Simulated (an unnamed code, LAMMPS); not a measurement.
# A frame of liquid 56SiO2-7Al2O3-9FeO-14MgO-7CaO-5Na2O-2K2O (mol %) from 1700 K, run at 300 K (122 atoms): a short ab initio trajectory, part 2 of 3

Wanted: a short trajectory of a frame of liquid 56SiO2-7Al2O3-9FeO-14MgO-7CaO-5Na2O-2K2O (mol %) from 1700 K, run at 300 K (122 atoms) with its pair distributions.

unnamed code; Kohn-Sham DFT, PBE, PAW (set soft_2), plane waves.

The cell: 24 Si, 6 Al, 4 Fe, 6 Mg, 3 Ca, 4 Na, 2 K and 73 O. The starting topology of bonds comes from the classical model. The cell was made at 1700 K but the dynamics is set to 300 K: the trajectory isn't one at 1700 K. Without a Hubbard term or exact exchange, open shells on Fe are likely too delocalised. Only the Γ point is sampled, in a cell whose shortest periodic width is 12 Å.

So far. Step 3 (Single point at the start): The r.m.s. force component of 1.9 eV/Å sets the starting point.

**4. Dynamics started at 300 K**

A Nosé–Hoover thermostat steers the temperature while disturbing the dynamics little. The time step is 1.0 fs.

input.yaml reads:

```yaml
crystal:
  lattice:
    - [11.99882, 0.0, 0.0]
    - [0.0, 11.99882, 0.0]
    - [0.0, 0.0, 11.99882]
  atoms:
    [... the 122 atom lines of step 3 ...]
magnetization:
  spin_polarized: true
kpoints:
  mp_grid: { grid: [1, 1, 1] }
hamiltonian:
  xc: pbe
scf:
  occupations: { method: gaussian, width: 0.05 }
  lower_state_search: "off"
output:
  forces: true
md:
  timestep: 1.0
  n_steps: 26
  ensemble: nvt_nose_hoover
  temperature: 300
  initial_velocities: maxwell_boltzmann
  seed: 737
```

Run with:

```sh
$ dft run input.yaml --threads 8 --pin off --max-ram 15872MiB --backend cpu --events-out ev --progress --plain --runs-dir out
```

Numbers of over 12 decimals in the logs are rounded to 6 here.

Log:

```text
Warning: md: disabling space-group detection — thermal motion breaks the input geometry's symmetry, so no spatial operation reduces the k-mesh or symmetrises the density; time reversal is kept, so that k and −k are solved as one point where they differ and the mesh holds both, and exact exchange and, on two spinor components, a DFT+U term hold to it where the run has them: [...]
[...]
Crystal: 122 atoms, lattice volume = 1727.490 Å³
Basis set: ecut = 420 eV, 33833 PW (Γ), exchange–correlation on 162×162×162 points (8 copies of the dense FFT grid, shifted against one another)
Bands: 510, of which v1, the nominal top of the filled ones, is band 380 counted from 1 (379 counted from 0)
Symmetry: 1 space group operations
k-points: 1
[...]
Starting moments: Σ|m| = 16 μB on 4 of 122 sites
[...]
SCF iter   1: F=—  HF=-104081.997836 eV  |F-HF|=—  |Δ(HF+E_count)|=         —  Δρ=1.56e-1 (↑1.04e-1 ↓1.56e-1)  dr2=1.54e3  dr2_m=7.64e1  M=0.032 μB ∫|m|=1.087 μB  β_m=0.30  ethr=3.10e-3  ⟨swp⟩=7.0  Hψ=4731  notcnv=0  defer=165
[...]
SCF iter  63: F=-103937.010593 eV  HF=-103937.010593 eV  |F-HF|=3.97e-8  |Δ(HF+E_count)|=   7.78e-8  Δρ=2.31e-6 (↑6.53e-7 ↓2.31e-6)  dr2=9.81e-8  dr2_m=2.17e-8  M=8.057 μB ∫|m|=16.516 μB  ethr=1.32e-11  ⟨swp⟩=1.5  Hψ=3300  notcnv=0
SCF 1 converged in 63 iterations: F = -103937.010593 eV  dr2 = 9.81e-8
[...]
md step     0: t =     0.00 fs  T =   300.0 K  F+E_penalty+E_count = -103937.01059345 eV  E_kin = 4.692138 eV  conserved = -103932.31845549 eV  (63 SCF iters)
[... from here on, the SCF cycles and remarks between the steps are left out ...]
md step     1: t =     1.00 fs  T =   316.1 K  F+E_penalty+E_count = -103937.26410179 eV  E_kin = 4.944604 eV  conserved = -103932.31949120 eV  (30 SCF iters)
md step     2: t =     2.00 fs  T =   363.0 K  F+E_penalty+E_count = -103938.00175713 eV  E_kin = 5.677872 eV  conserved = -103932.32379843 eV  (28 SCF iters)
md step     3: t =     3.00 fs  T =   436.4 K  F+E_penalty+E_count = -103939.15571956 eV  E_kin = 6.824775 eV  conserved = -103932.33047948 eV  (21 SCF iters)
md step     4: t =     4.00 fs  T =   529.4 K  F+E_penalty+E_count = -103940.61997358 eV  E_kin = 8.280000 eV  conserved = -103932.33834258 eV  (25 SCF iters)
md step     5: t =     5.00 fs  T =   634.1 K  F+E_penalty+E_count = -103942.26865520 eV  E_kin = 9.917929 eV  conserved = -103932.34627748 eV  (26 SCF iters)
md step     6: t =     6.00 fs  T =   742.3 K  F+E_penalty+E_count = -103943.97363604 eV  E_kin = 11.609957 eV  conserved = -103932.35348368 eV  (29 SCF iters)
md step     7: t =     7.00 fs  T =   846.4 K  F+E_penalty+E_count = -103945.61782044 eV  E_kin = 13.237849 eV  conserved = -103932.35947537 eV  (26 SCF iters)
md step     8: t =     8.00 fs  T =   940.0 K  F+E_penalty+E_count = -103947.10383351 eV  E_kin = 14.702790 eV  conserved = -103932.36388226 eV  (25 SCF iters)
md step     9: t =     9.00 fs  T =  1018.6 K  F+E_penalty+E_count = -103948.36016718 eV  E_kin = 15.931696 eV  conserved = -103932.36651900 eV  (22 SCF iters)
md step    10: t =    10.00 fs  T =  1079.3 K  F+E_penalty+E_count = -103949.34476389 eV  E_kin = 16.881109 eV  conserved = -103932.36731366 eV  (20 SCF iters)
md step    11: t =    11.00 fs  T =  1121.4 K  F+E_penalty+E_count = -103950.04645146 eV  E_kin = 17.538882 eV  conserved = -103932.36625409 eV  (21 SCF iters)
md step    12: t =    12.00 fs  T =  1146.0 K  F+E_penalty+E_count = -103950.48499175 eV  E_kin = 17.924287 eV  conserved = -103932.36340778 eV  (19 SCF iters)
md step    13: t =    13.00 fs  T =  1156.4 K  F+E_penalty+E_count = -103950.70949406 eV  E_kin = 18.086319 eV  conserved = -103932.35899055 eV  (19 SCF iters)
md step    14: t =    14.00 fs  T =  1157.2 K  F+E_penalty+E_count = -103950.79427836 eV  E_kin = 18.099292 eV  conserved = -103932.35345755 eV  (19 SCF iters)
md step    15: t =    15.00 fs  T =  1154.3 K  F+E_penalty+E_count = -103950.83075372 eV  E_kin = 18.054346 eV  conserved = -103932.34760958 eV  (18 SCF iters)
md step    16: t =    16.00 fs  T =  1153.8 K  F+E_penalty+E_count = -103950.91406592 eV  E_kin = 18.045807 eV  conserved = -103932.34258662 eV  (19 SCF iters)
md step    17: t =    17.00 fs  T =  1160.7 K  F+E_penalty+E_count = -103951.12508249 eV  E_kin = 18.153194 eV  conserved = -103932.33962622 eV  (19 SCF iters)
md step    18: t =    18.00 fs  T =  1177.9 K  F+E_penalty+E_count = -103951.51171021 eV  E_kin = 18.423001 eV  conserved = -103932.33953130 eV  (18 SCF iters)
md step    19: t =    19.00 fs  T =  1205.7 K  F+E_penalty+E_count = -103952.07710813 eV  E_kin = 18.857480 eV  conserved = -103932.34223234 eV  (18 SCF iters)
md step    20: t =    20.00 fs  T =  1241.4 K  F+E_penalty+E_count = -103952.78107049 eV  E_kin = 19.416353 eV  conserved = -103932.34676245 eV  (19 SCF iters)
md step    21: t =    21.00 fs  T =  1280.7 K  F+E_penalty+E_count = -103953.55470622 eV  E_kin = 20.031390 eV  conserved = -103932.35172993 eV  (16 SCF iters)
md step    22: t =    22.00 fs  T =  1318.9 K  F+E_penalty+E_count = -103954.32174276 eV  E_kin = 20.627442 eV  conserved = -103932.35590910 eV  (17 SCF iters)
md step    23: t =    23.00 fs  T =  1351.7 K  F+E_penalty+E_count = -103955.01756525 eV  E_kin = 21.141313 eV  conserved = -103932.35859352 eV  (18 SCF iters)
md step    24: t =    24.00 fs  T =  1376.8 K  F+E_penalty+E_count = -103955.60056912 eV  E_kin = 21.533070 eV  conserved = -103932.35963316 eV  (21 SCF iters)
md step    25: t =    25.00 fs  T =  1393.1 K  F+E_penalty+E_count = -103956.05525892 eV  E_kin = 21.789188 eV  conserved = -103932.35922982 eV  (19 SCF iters)
md step    26: t =    26.00 fs  T =  1401.5 K  F+E_penalty+E_count = -103956.38951126 eV  E_kin = 21.919730 eV  conserved = -103932.35774168 eV  (20 SCF iters)
SCF converged after 20 iterations
Magnetization: 8.1338 μB (384.0669 up, 375.9331 down)
Absolute magnetization: 16.3193 μB (∫|ρ↑−ρ↓|, with the PAW one-centre terms)
[...]
Per-site moments (μB) at R_I (Å): [(0.0012348, 0.655335), (-2.6513287421828175e-5, 0.631465), (-2.029925339600174e-5, 0.666615), (-2.043409097656606e-5, 0.661793), (-4.3124777091872474e-5, 0.643524), [...]
Free energy (F): -103956.389511 eV
[...]
Internal energy: -103956.380271 eV  (E = F + TS)
E sigma→0 (E₀):  -103956.384891 eV
Entropy (-TS):   -0.009240 eV (-0.076 meV/atom)
Fermi energy:    6.134526 eV
[...]
--- Forces (eV/Å), atoms counted from 1 ---
  atom   1  Si    -0.38900887     0.34382671    -2.20938042
  atom   2  Si     0.20833420     1.28057068     0.80653243
  atom   3  Si    -2.72570534     1.15796230    -0.40723447
  atom   4  Si    -2.45565184     0.36622723     1.79364686
  atom   5  Si     1.63945306    -3.06699597     1.34169386
  atom   6  Si     1.04628944     0.75293973    -0.04800792
  atom   7  Si     0.27287978    -0.72924404    -1.45399921
  atom   8  Si     0.32667889    -1.76574614     0.82809849
  atom   9  Si     1.36936581     1.08549096    -0.14311713
  atom  10  Si    -1.69714078    -3.25478774     1.76946166
  atom  11  Si     1.30393279     1.79050483     1.78669122
  atom  12  Si     0.24612230    -1.57433187     1.27562971
  atom  13  Si     4.76890469    -1.17921802     2.84735620
  atom  14  Si    -0.96617155     2.88590151    -0.61836311
[...]
atom 121  O      0.55079423     1.15944508    -1.47299884
  atom 122  O     -0.49911072    -0.07321030    -1.15924191
  max |Σ_I F_I| component: 9.32e-5 eV/Å
--- MD trajectory: 26 steps, t = 0.0 → 26.0 fs ---
  final state: T = 1401.5 K   F+E_penalty+E_count = -103956.38951126 eV   E_kin = 21.919730 eV
  conserved energy: peak-to-peak 4.886e-2 eV (4.005e-4 eV/atom) over 26.0 fs
```

Run time: 26 min. Hardware: 8 threads of Arm Neoverse V1, shared host; peak memory 4.6 GiB; 3.4 h of CPU time.

The program notes that it switched symmetry off.

The trajectory, sampled:

```
time (fs)  T (K)  potential (meV/atom)  conserved (meV/atom)
      0.0    300                   0.0                  0.00
      2.0    363                  -8.1                 -0.04
      3.0    436                 -17.6                 -0.10
      5.0    634                 -43.1                 -0.23
      7.0    846                 -70.6                 -0.34
      9.0   1019                 -93.0                 -0.39
     10.0   1079                -101.1                 -0.40
     12.0   1146                -110.4                 -0.37
     14.0   1157                -113.0                 -0.29
     16.0   1154                -114.0                 -0.20
     17.0   1161                -115.7                 -0.17
     19.0   1206                -123.5                 -0.19
     21.0   1281                -135.6                 -0.27
     23.0   1352                -147.6                 -0.33
     24.0   1377                -152.4                 -0.34
     26.0   1401                -158.8                 -0.32
```

Mean square displacement from the first frame to the last: Si 0.041 Å², Al 0.039 Å², Fe 0.025 Å², Mg 0.14 Å², Ca 0.038 Å², Na 0.049 Å², K 0.062 Å², O 0.055 Å².

The mean square displacement by time lag; 7 of 8 lines:

```
time lag (fs)  Al (Å²)  Ca (Å²)  Fe (Å²)   K (Å²)  Mg (Å²)  Na (Å²)   O (Å²)
         1.00   8.1e-5   6.5e-5   4.4e-5   1.0e-4   2.5e-4   8.6e-5   1.3e-4
         2.00   3.3e-4   2.6e-4   1.8e-4   4.0e-4  0.00100   3.4e-4   5.3e-4
         3.00   7.4e-4   5.8e-4   4.0e-4   9.1e-4  0.00226   7.6e-4  0.00119
         4.00  0.00132  0.00102   7.1e-4  0.00161  0.00404  0.00135  0.00211
         5.00  0.00209  0.00159  0.00110  0.00252  0.00632  0.00210  0.00329
         6.00  0.00302  0.00228  0.00158  0.00362  0.00912  0.00301  0.00471
         7.00  0.00413  0.00308  0.00215  0.00491   0.0124  0.00407  0.00636
         8.00  0.00541  0.00400  0.00279  0.00640   0.0162  0.00529  0.00824
         9.00  0.00685  0.00504  0.00352  0.00808   0.0205  0.00666   0.0103
        10.00  0.00844  0.00618  0.00433  0.00995   0.0253  0.00817   0.0126
        11.00   0.0102  0.00743  0.00521   0.0120   0.0305  0.00983   0.0150
        12.00   0.0120  0.00879  0.00617   0.0142   0.0362   0.0116   0.0175
        13.00   0.0140   0.0103  0.00720   0.0166   0.0423   0.0136   0.0202
```

Over the second half of 26 fs the temperature averages 1252 K, rising from about 1156 to 1390 K (means over the first and last quarter of that half). The conserved energy stays within 0.40 meV/atom, peak to peak. From first frame to last Mg has the largest mean square displacement, 0.14 Å² at the end; the farthest move is 0.57 Å. The mean temperature of 1252 K lies well off the 300 K of the input, so the thermostat hasn't yet brought the run to equilibrium. The run spans 0.03 ps, too short for its means to be equilibrium values.

**5. Local order late in the run**

The g(r) is a mean over the second half.

Density 2.56 g/cm³, 14.16 Å³ an atom.

Mean of 15 frames. Pair distribution functions g(r), in bins of 0.2 Å:

| r (Å) | total | O-O | O-Si | O-Al | O-Mg | O-Fe | O-Na |
| --- | --- | --- | --- | --- | --- | --- | --- |
| 1.40 | 0.01 | 0.00 | 0.06 | 0.00 | 0.00 | 0.00 | 0.00 |
| 1.60 | 2.42 | 0.00 | 9.88 | 1.56 | 0.00 | 0.00 | 0.00 |
| 1.80 | 1.48 | 0.00 | 3.63 | 8.62 | 1.16 | 1.14 | 0.00 |
| 2.00 | 0.59 | 0.00 | 0.10 | 1.35 | 5.79 | 3.82 | 0.00 |
| 2.20 | 0.28 | 0.00 | 0.00 | 0.00 | 1.64 | 2.22 | 1.32 |
| 2.40 | 0.36 | 0.25 | 0.00 | 0.00 | 0.54 | 1.84 | 1.36 |
| 2.60 | 1.16 | 2.59 | 0.00 | 0.00 | 0.01 | 0.69 | 1.31 |
| 2.80 | 1.30 | 2.87 | 0.00 | 0.14 | 0.53 | 0.76 | 1.58 |
| 3.00 | 1.08 | 1.49 | 0.16 | 0.88 | 1.02 | 0.40 | 0.63 |
| 3.20 | 1.08 | 1.14 | 0.44 | 0.40 | 0.68 | 0.40 | 1.10 |
| 3.40 | 0.94 | 0.81 | 0.88 | 1.44 | 0.97 | 0.29 | 0.67 |
| 3.60 | 0.88 | 0.75 | 1.10 | 0.83 | 1.43 | 0.30 | 0.79 |
| 3.80 | 0.97 | 0.59 | 1.33 | 1.10 | 1.31 | 1.46 | 1.19 |
| 4.00 | 1.08 | 0.77 | 1.94 | 1.52 | 0.37 | 0.94 | 1.38 |
| 4.20 | 1.10 | 0.59 | 1.89 | 1.54 | 1.53 | 1.31 | 0.89 |
| 4.40 | 1.08 | 0.71 | 1.46 | 1.70 | 1.38 | 1.38 | 1.14 |
| 4.60 | 0.90 | 0.81 | 0.83 | 0.74 | 1.48 | 1.07 | 1.04 |
| 4.80 | 1.04 | 1.22 | 0.65 | 0.60 | 1.40 | 1.11 | 1.23 |
| 5.00 | 0.98 | 1.22 | 0.64 | 0.77 | 0.90 | 1.19 | 0.96 |
| 5.20 | 1.08 | 1.54 | 0.67 | 0.89 | 0.38 | 1.16 | 0.82 |
| 5.40 | 1.02 | 1.35 | 0.67 | 0.84 | 0.62 | 0.80 | 1.04 |
| 5.60 | 1.02 | 1.06 | 0.92 | 0.91 | 0.78 | 0.81 | 1.09 |
| 5.80 | 0.98 | 1.00 | 1.07 | 0.85 | 1.08 | 0.55 | 1.08 |

(Part 2 of 3 ends here.)

[Logs are printed without paths, hosts, clocks, repeated set-up lines and the standing remarks that a program may print on its own settings, such as how far it seeks lower states.]

[Hosts, paths, dates, database ids (printed as entryN), source tags and the programs' standing remarks are cut or masked in the printed files.]
